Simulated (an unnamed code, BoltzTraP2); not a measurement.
## Band extrema and thermoelectric coefficients of Ca2TeSe (invented, CuAu-ordered zincblende type)

How do electrons and holes move in Ca2TeSe (invented, CuAu-ordered zincblende type)? Find the band edges, their curvature and the transport coefficients against doping.

Main program and level: unnamed code; DFT PBEsol, scalar-relativistic, plane waves, PAW.

## Step 1: The starting structure

The structure is tetragonal, space group P-4m2 (No. 115). Conventional cell: a = 4.964 Å, b = 4.964 Å, c = 7.021 Å, α = 90.00°, β = 90.00°, γ = 90.00°. Nearest to Se lie 4 Ca at 3.04 Å. Nearest to Te lie 4 Ca at 3.04 Å. Nearest to Ca lie 2 Se at 3.04 Å and 2 Te at 3.04 Å. Farther neighbours and most contacts between anions are not listed.

## Step 2: A first look on a coarse mesh

A coarse mesh with broad smearing shows cheaply whether there is a gap and how far the cell is from rest. The later settings follow from it.

Input file input.yaml:

```yaml
crystal:
  lattice:
    - [4.9643, 0.0, 0.0]
    - [0.0, 4.9643, 0.0]
    - [0.0, 0.0, 7.02058]
  atoms:
    - { symbol: Se, position: [0.0, 0.0, 0.0] }
    - { symbol: Te, position: [0.5, 0.5, 0.5] }
    - { symbol: Ca, position: [0.0, 0.5, 0.25] }
    - { symbol: Ca, position: [0.5, 0.0, 0.75] }
kpoints:
  mp_grid: { grid: [4, 4, 4] }
hamiltonian:
  xc: pbesol
scf:
  occupations: { method: gaussian, width: 0.1 }
output:
  forces: true
  stress: true
  eigenvalues: true
```

Launch:

```
> dft run input.yaml --threads 2 --pin off --max-ram 5120MiB --backend cpu --events-out ev --progress --plain --runs-dir out
```

Numbers of over 12 decimals in the logs are rounded to 6 here.

What it wrote:

```text
Engine: dft, aarch64-unknown-linux-gnu
Pseudopotentials: kind: paw
Pseudopotential: Se, paw, valence charge 16, recommended cutoff 420 eV (normal), Se.paw
Pseudopotential: Te, paw, valence charge 16, recommended cutoff 420 eV (normal), Te.paw
Pseudopotential: Ca, paw, valence charge 10, recommended cutoff 420 eV (normal), Ca.paw
Functional definition: PBEsol
  exchange = pbesol_x
  correlation = pbesol_c
Crystal: 4 atoms, lattice volume = 173.017 Å³
Basis set: ecut = 420 eV, 3379 PW (Γ), exchange–correlation on 72×72×96 points (8 copies of the dense FFT grid, shifted against one another)
Bands: 32, of which v1, the nominal top of the filled ones, is band 26 counted from 1 (25 counted from 0)
Symmetry: 8 space group operations
Space group: P-4m2 (ITA 115), of the structure as read, at distance tolerance 5.6e-5 Å
k-points: 18 of 64 (time reversal used)
Non-local potential: Se, projectors of the file, l = 0: 2, l = 1: 2, l = 2: 3, l = 3: 1
Non-local potential: Te, projectors of the file, l = 0: 2, l = 1: 2, l = 2: 2, l = 3: 2
Non-local potential: Ca, projectors of the file, l = 0: 3, l = 1: 2, l = 2: 2
PAW form: soft (Blöchl's): semilocal exchange-correlation on the pseudo side does not see the compensation charge
PAW frozen core: Se, regenerated for the run's functional, and the local potential with it (the file was generated under x = pbe(κ = 0.804, μ = 0.219515), c = pbe(β = 0.066725))
PAW frozen core: Te, regenerated for the run's functional, and the local potential with it (the file was generated under x = pbe(κ = 0.804, μ = 0.219515), c = pbe(β = 0.066725))
PAW frozen core: Ca, regenerated for the run's functional, and the local potential with it (the file was generated under x = pbe(κ = 0.804, μ = 0.219515), c = pbe(β = 0.066725))
PAW one-centre angular grid: Se, 590 points (default); XC on 64 Gauss nodes
PAW one-centre angular grid: Te, 590 points (default); XC on 64 Gauss nodes
PAW one-centre angular grid: Ca, 110 points (default); XC on 64 Gauss nodes
Initial density: superposition of atomic densities (neutral atoms: chi_scale 0, normalization atom), corrected by the library's trained network
Initial wavefunctions: pseudopotential atomic-orbital guess
Functional: x = pbesol(κ = 0.804, μ = 0.123457), c = pbesol(β = 0.046)
SCF iter   1: F=—  HF=-15918.985906 eV  |F-HF|=—  |Δ(HF+E_count)|=         —  Δρ=2.17e-3  dr2=1.20e-2  ethr=1.77e-3  ⟨swp⟩=8.9  Hψ=3204  notcnv=0
preconditioner: auto → Resta (q_TF=auto, 2.233 Å⁻¹)  ε∞=3.5  [insulator: Δε(μ)=2.710 eV  Ē_g=7.073 eV  σ=0.100 eV  W_gap=1.00  n_scr=36 (ndim 8)  ℏωp=11.3 eV  f_vac=0.203  D(μ)=0.00/eV (n_scr^D=0)  ε∞_Penn≈3.5]
SCF iter   2: F=—  HF=-15918.983713 eV  |F-HF|=—  |Δ(HF+E_count)|=   2.19e-3  Δρ=9.83e-4  dr2=3.17e-3  ethr=2.30e-5  ⟨swp⟩=3.0  Hψ=1129  notcnv=0  defer=9
SCF iter   3: F=—  HF=-15918.983920 eV  |F-HF|=—  |Δ(HF+E_count)|=   2.07e-4  Δρ=3.13e-4  dr2=4.14e-4  ethr=6.09e-6  ⟨swp⟩=2.1  Hψ=698  notcnv=0  defer=4
automatic band count: iteration 3 solves 31 bands in place of 32: the levels show a gap, and the empty bands left out lie too high to hold charge; the band table lists the bands solved (type scf.n_extra_bands for more)
SCF iter   4: F=—  HF=-15918.984210 eV  |F-HF|=—  |Δ(HF+E_count)|=   2.91e-4  Δρ=1.08e-4  dr2=3.29e-5  ethr=7.97e-7  ⟨swp⟩=2.0  Hψ=1012  notcnv=0  defer=4
SCF iter   5: F=—  HF=-15918.984204 eV  |F-HF|=—  |Δ(HF+E_count)|=   6.75e-6  Δρ=5.12e-5  dr2=4.66e-6  ethr=6.33e-8  ⟨swp⟩=2.0  Hψ=1012  notcnv=0  defer=4
SCF iter   6: F=—  HF=-15918.984216 eV  |F-HF|=—  |Δ(HF+E_count)|=   1.19e-5  Δρ=1.32e-5  dr2=4.74e-7  ethr=8.97e-9  ⟨swp⟩=2.0  Hψ=1012  notcnv=0  defer=4
SCF iter   7: F=-15918.984217 eV  HF=-15918.984217 eV  |F-HF|=7.20e-8  |Δ(HF+E_count)|=   1.76e-6  Δρ=3.14e-6  dr2=2.75e-8  ethr=1.92e-10  ⟨swp⟩=10.1  Hψ=2460  notcnv=0
SCF 1 converged in 7 iterations: F = -15918.984217 eV  dr2 = 2.75e-8
  greatest PAW one-centre occupation: 1.000 electrons in one spin orbital (limit 2), on the Se atom at site 0 (counted from 0), in its partial waves of l = 2
SCF converged after 7 iterations
Free energy (F): -15918.984217 eV
Harris-Foulkes:  -15918.984217 eV  (|F-HF|=7.20e-8)
Internal energy: -15918.984217 eV  (E = F + TS)
E sigma→0 (E₀):  -15918.984217 eV
Fermi energy:    3.796186 eV
--- Per-component energies (eV) ---
  E_band       = -1116.623255
  E_kinetic    = 851.378091
  E_local      = -6643.276970  (includes V_loc(G=0)·N_el)
  E_nonlocal   = -771.512479
  E_hartree    = 3140.335122
  E_xc         = -496.796295
  E_vxc        = -540.802339  (∫ρ·V_xc dr)
  E_paw        = -8126.623448  (= ΣΔE_a)
  E_vpaw       = -293.082197  (= ΣTr[D̂ρ^β])
  E_aug_tail   = -0.000792  (compensation charges beyond the density's cutoff)
  E_ewald      = -3874.108301
  E_core_change = 1.620854  (= ΣΔE_core)
  E_smearing   = -0.000000  (= −TS)
  E_closure    = 0.000000  (closes the sum)
  Σ components = -15918.984217   (vs F -15918.984217, Δ=0.00e0)
--- Forces (eV/Å), atoms counted from 1 ---
  atom   1  Se     0.00000000     0.00000000     0.00000000
  atom   2  Te     0.00000000     0.00000000     0.00000000
  atom   3  Ca     0.00000000     0.00000000    -0.77327804
  atom   4  Ca     0.00000000     0.00000000     0.77327804
  max |Σ_I F_I| component: 1.65e-17 eV/Å
--- Stress (GPa, compression-positive) ---
       -2.581889       0.000000      -0.000000
        0.000000      -2.581889       0.000000
       -0.000000       0.000000      -2.601660
  P = ⅓ Tr σ = -2.5885 GPa (-25.885 kbar)
--- Band table (eV; the first three rows and the last of 18) ---
  k-point 0: bands = [... 22 lower, 2.2518, 2.3621, 2.3944, 2.3944, 5.1409, 5.5494, 6.6463, 7.1205, ... 1 higher]
  k-point 1: bands = [... 22 lower, 2.2515, 2.2515, 2.3888, 2.3888, 5.6741, 5.7620, 6.8059, 7.0519, ... 1 higher]
  k-point 2: bands = [... 22 lower, 2.2513, 2.2513, 2.3832, 2.3832, 6.0610, 6.2988, 6.9400, 7.1861, ... 1 higher]
  k-point 17: bands = [... 22 lower, 1.8452, 1.8452, 2.1565, 2.2972, 5.6729, 5.9236, 6.7869, 6.7869, ... 1 higher]
```

The job ended after 4.2 s (2 threads of Arm Neoverse V2, shared host; peak memory 0.4 GiB; 8.1 s of CPU time).

A gap read on the k-mesh alone can miss the band edges.

Numbers from this step:

```yaml
free_energy: -15918.9842 eV
pressure: -2.588 GPa
energy_per_atom: -3979.7461 eV
volume_per_atom: 43.25 Å³
vbm_k: 0, -0.5, 0
cbm_k: 0, 0, 0
gap_on_the_ground_state_mesh: 2.694 eV
direct_gap_on_the_ground_state_mesh: 2.747 eV
```

Force by atom:

```tsv
atom	x (eV/Å)	y (eV/Å)	z (eV/Å)	size
Se1	0.000	0.000	0.000	0.000
Te2	0.000	0.000	0.000	0.000
Ca3	0.000	0.000	-0.773	0.773
Ca4	0.000	0.000	0.773	0.773
```

The cell starts stretched (-2.6 GPa), and the mesh shows a gap of 2.69 eV.

## Step 3: Rough relaxation

The start is far from rest, so a rough relaxation on the coarse mesh comes first.

Edit input.yaml of step 2 so:

```diff
@@ -20 +20,6 @@
   eigenvalues: true
+relax:
+  adjacent_minimum: "off"
+  f_tol: 0.05
+  max_steps: 80
+  cell: { stress_tol: 0.5 }
```

What it wrote:

```text
[...]
Crystal: 4 atoms, lattice volume = 173.017 Å³
Basis set: ecut = 420 eV, 3379 PW (Γ), exchange–correlation on 72×72×96 points (8 copies of the dense FFT grid, shifted against one another)
Bands: 32, of which v1, the nominal top of the filled ones, is band 26 counted from 1 (25 counted from 0)
Symmetry: 8 space group operations
[...]
k-points: 18 of 64 (time reversal used)
[...]
SCF iter   1: F=—  HF=-15918.985906 eV  |F-HF|=—  |Δ(HF+E_count)|=         —  Δρ=2.17e-3  dr2=1.20e-2  ethr=1.77e-3  ⟨swp⟩=8.9  Hψ=3204  notcnv=0
[...]
SCF iter   7: F=-15918.984217 eV  HF=-15918.984217 eV  |F-HF|=7.20e-8  |Δ(HF+E_count)|=   1.76e-6  Δρ=3.14e-6  dr2=2.74e-8  ethr=1.92e-10  ⟨swp⟩=11.0  Hψ=2663  notcnv=0
SCF 1 converged in 7 iterations: F = -15918.984217 eV  dr2 = 2.74e-8
[...]
relax step   1: F+E_penalty+E_count = -15918.98421738 eV  Δ(F+E_penalty+E_count) = +0.000e0 eV  max|allowed force component| = 7.733e-1 eV/Å  Δτ_max = 0.0000 Å  P = -2.588 GPa  Ω = 173.017 Å³  (7 SCF iters, dr2 threshold 1.00e-7 eV, accepted)
Crystal: 4 atoms, lattice volume = 159.622 Å³
Basis set: ecut = 420 eV, 3059 PW (Γ), exchange–correlation on 72×72×96 points (8 copies of the dense FFT grid, shifted against one another)
[...]
iter 1 solved again at ethr=3.29e-4 eV; its pass at ethr=3.10e-3 eV (dr2=1.71e-1 eV) is discarded
[...]
SCF iter   8: F=-15919.262533 eV  HF=-15919.262533 eV  |F-HF|=3.56e-8  |Δ(HF+E_count)|=   3.05e-7  Δρ=3.30e-6  dr2=3.59e-8  ethr=7.69e-10  ⟨swp⟩=6.5  Hψ=2334  notcnv=0
SCF 2 converged in 8 iterations: F = -15919.262533 eV  dr2 = 3.59e-8
relax step   2: F+E_penalty+E_count = -15919.26253293 eV  Δ(F+E_penalty+E_count) = -2.783e-1 eV  max|allowed force component| = 2.222e-1 eV/Å  Δτ_max = 0.1950 Å  P = -1.109 GPa  Ω = 159.622 Å³  energy of the carried Pulay correction = +5.680e-4 eV  (8 SCF iters, dr2 threshold 4.00e-7 eV, accepted)
Crystal: 4 atoms, lattice volume = 154.271 Å³
Basis set: ecut = 420 eV, 2983 PW (Γ), exchange–correlation on 72×72×96 points (8 copies of the dense FFT grid, shifted against one another)
[...]
SCF iter   6: F=-15919.291381 eV  HF=-15919.291381 eV  |F-HF|=3.93e-7  |Δ(HF+E_count)|=   7.61e-6  Δρ=1.10e-5  dr2=2.59e-7  ethr=7.69e-10  ⟨swp⟩=5.7  Hψ=2595  notcnv=0
SCF 3 converged in 6 iterations: F = -15919.291381 eV  dr2 = 2.59e-7
relax step   3: F+E_penalty+E_count = -15919.29138145 eV  Δ(F+E_penalty+E_count) = -2.885e-2 eV  max|allowed force component| = 6.521e-2 eV/Å  Δτ_max = 0.0245 Å  P = -0.141 GPa  Ω = 154.271 Å³  energy of the carried Pulay correction = +8.079e-4 eV  (6 SCF iters, dr2 threshold 4.00e-7 eV, accepted)
[...]
relax step   4: F+E_penalty+E_count = -15919.29243155 eV  Δ(F+E_penalty+E_count) = -1.050e-3 eV  max|allowed force component| = 1.009e-2 eV/Å  Δτ_max = 0.0113 Å  P = +0.002 GPa  Ω = 153.585 Å³  energy of the carried Pulay correction = +8.392e-4 eV  (6 SCF iters, dr2 threshold 2.66e-7 eV, accepted)
Basis set: ecut = 420 eV, 2983 PW (Γ), exchange–correlation on 64×64×90 points (8 copies of the dense FFT grid, shifted against one another)
[...]
SCF iter   4: F=-15919.291662 eV  HF=-15919.291662 eV  |F-HF|=6.37e-10  |Δ(HF+E_count)|=   1.82e-8  Δρ=1.22e-6  dr2=2.17e-9  ethr=7.69e-12  ⟨swp⟩=6.8  Hψ=2514  notcnv=0
SCF 5 converged in 4 iterations: F = -15919.291662 eV  dr2 = 2.17e-9
relax step   5: F+E_penalty+E_count = -15919.29166242 eV  Δ(F+E_penalty+E_count) = +7.691e-4 eV  max|allowed force component| = 1.007e-2 eV/Å  Δτ_max = 0.0000 Å  P = -0.000 GPa  Ω = 153.585 Å³  stress off target by 2.85e-2 GPa  SCF on the basis re-selected at this cell (its energy is not comparable with the rows above)  (4 SCF iters)
basis re-selected at this cell: Δ(F+E_penalty+E_count) = +7.691e-4 eV, ΔP = -0.002 GPa vs the last step (what re-selecting the basis moved, of the pressure what is left beyond the Pulay correction that the steps carried, after the strain that the cell walked since its last selection, with what the two solves' SCF thresholds leave and, on support functions, any second-order correction that the steps lacked; it is no measure of the basis error at this ecutwfc). The dense FFT grid was sized anew with the basis: this SCF ran on 32×32×45 points, the steps before it on 36×36×48, so part of this shift can come from that change (see relax.cell in the input reference). [rest of the remark cut]
SCF converged after 4 iterations
Free energy (F): -15919.291662 eV
[...]
Internal energy: -15919.291662 eV  (E = F + TS)
E sigma→0 (E₀):  -15919.291662 eV
Fermi energy:    4.800322 eV
[...]
--- Forces (eV/Å), atoms counted from 1 ---
  atom   1  Se     0.00000000    -0.00000000    -0.00000000
  atom   2  Te    -0.00000000     0.00000000     0.00000000
  atom   3  Ca    -0.00000000     0.00000000    -0.01007000
  atom   4  Ca    -0.00000000     0.00000000     0.01007000
  max |Σ_I F_I| component: 9.62e-17 eV/Å
--- Stress (GPa, compression-positive) ---
        0.014136       0.000000       0.000000
        0.000000       0.014136       0.000000
        0.000000       0.000000      -0.028542
  P = ⅓ Tr σ = -0.0001 GPa (-0.001 kbar)
--- Band table (eV; the first three rows and the last of 18) ---
  k-point 0: bands = [... 22 lower, 2.7895, 3.1541, 3.5005, 3.5005, 5.9849, 6.7187, 7.7246, 8.1879, ... 2 higher]
  k-point 1: bands = [... 22 lower, 2.7868, 2.8138, 3.4933, 3.4933, 6.4705, 7.0751, 8.0170, 8.0794, ... 2 higher]
  k-point 2: bands = [... 22 lower, 2.7842, 2.7842, 3.4861, 3.4861, 7.0707, 7.2738, 8.2967, 8.3895, ... 2 higher]
  k-point 17: bands = [... 22 lower, 2.6467, 2.6467, 2.9880, 3.1227, 6.5408, 6.8489, 7.8118, 7.8118, ... 2 higher]
--- Relaxed structure (4 steps of the walk, 4 accepted, 1 SCFs on fresh bases) ---
  F+E_penalty+E_count = -15919.29166242 eV   max|allowed force component| = 1.007e-2 eV/Å   (the final SCF, on the basis selected at the relaxed cell)
  cell:  # Å, volume = 153.5855 Å³
    - [4.780722, 0, 0]
    - [0, 4.780722, 0.0]
    - [0, 0.0, 6.719906]
  atoms:
    - { symbol: Se, position: [0, 0, 2.4709119132276923e-19] }
    - { symbol: Te, position: [0.500000, 0.500000, 0.5] }
    - { symbol: Ca, position: [0, 0.500000, 0.227320] }
    - { symbol: Ca, position: [0.500000, 0, 0.772680] }
```

Wall time 23 s (2 threads); peak memory 0.44 GiB; 44 s of CPU time.

Relaxation path:

```tsv
step	energy less that of the first step (eV)	largest force component (eV/Å)	pressure (GPa)	volume (Å³)
1	0.0000	0.7733	-2.59	173.02
2	-0.2783	0.2222	-1.11	159.62
3	-0.3072	0.0652	-0.14	154.27
4	-0.3082	0.0101	0.00	153.59
5*	-0.3074	0.0101	0.00	153.59
```

Relaxation steps marked * repeat the geometry before them on a plane-wave basis chosen anew for their cell, so energy and pressure can jump there.

Forces are held to the 8 operations that the run works with; a distortion that breaks them can't arise in this run.

```tsv
conventional cell, symmetrised	before	after	change
a (Å)	4.964	4.781	-3.7 %
b (Å)	4.964	4.781	-3.7 %
c (Å)	7.021	6.720	-4.3 %
volume (Å³/atom)	43.25	38.40	-11.2 %
```

The atoms that moved most (Å, as changes of fractional coordinates times the final cell):

```tsv
atom	dx	dy	dz	length
Ca4	0.000	0.000	0.152	0.152
Ca3	0.000	0.000	-0.152	0.152
```

The relaxed structure:

```xyz
4
Lattice="4.7807 0.0000 0.0000 0.0000 4.7807 0.0000 0.0000 0.0000 6.7199" Properties=species:S:1:pos:R:3 pbc="T T T"
Se    0.0000    0.0000    0.0000
Te    2.3904    2.3904    3.3600
Ca    0.0000    2.3904    1.5276
Ca    2.3904    0.0000    5.1923
```

This step gave:

| Property | Result |
| --- | --- |
| free energy | -15919.2917 eV |
| pressure | -9.02e-5 GPa |
| energy per atom | -3979.8229 eV |
| volume per atom | 38.40 Å³ |
| gap on the ground-state mesh | 2.372 eV |
| direct gap on the ground-state mesh | 2.484 eV |

The relaxation ends with a largest force component of 0.010 eV/Å and a pressure of 0.00 GPa.

[end of part 1 of 3]

[Launcher and loader lines and one remark on files are left out of these logs.]

[Logs are printed without paths, hosts, clocks, repeated set-up lines and the standing remarks that a program may print on its own settings, such as how far it seeks lower states.]

[Hosts, paths, dates, database ids (printed as entryN), source tags and the programs' standing remarks are cut or masked in the printed files.]
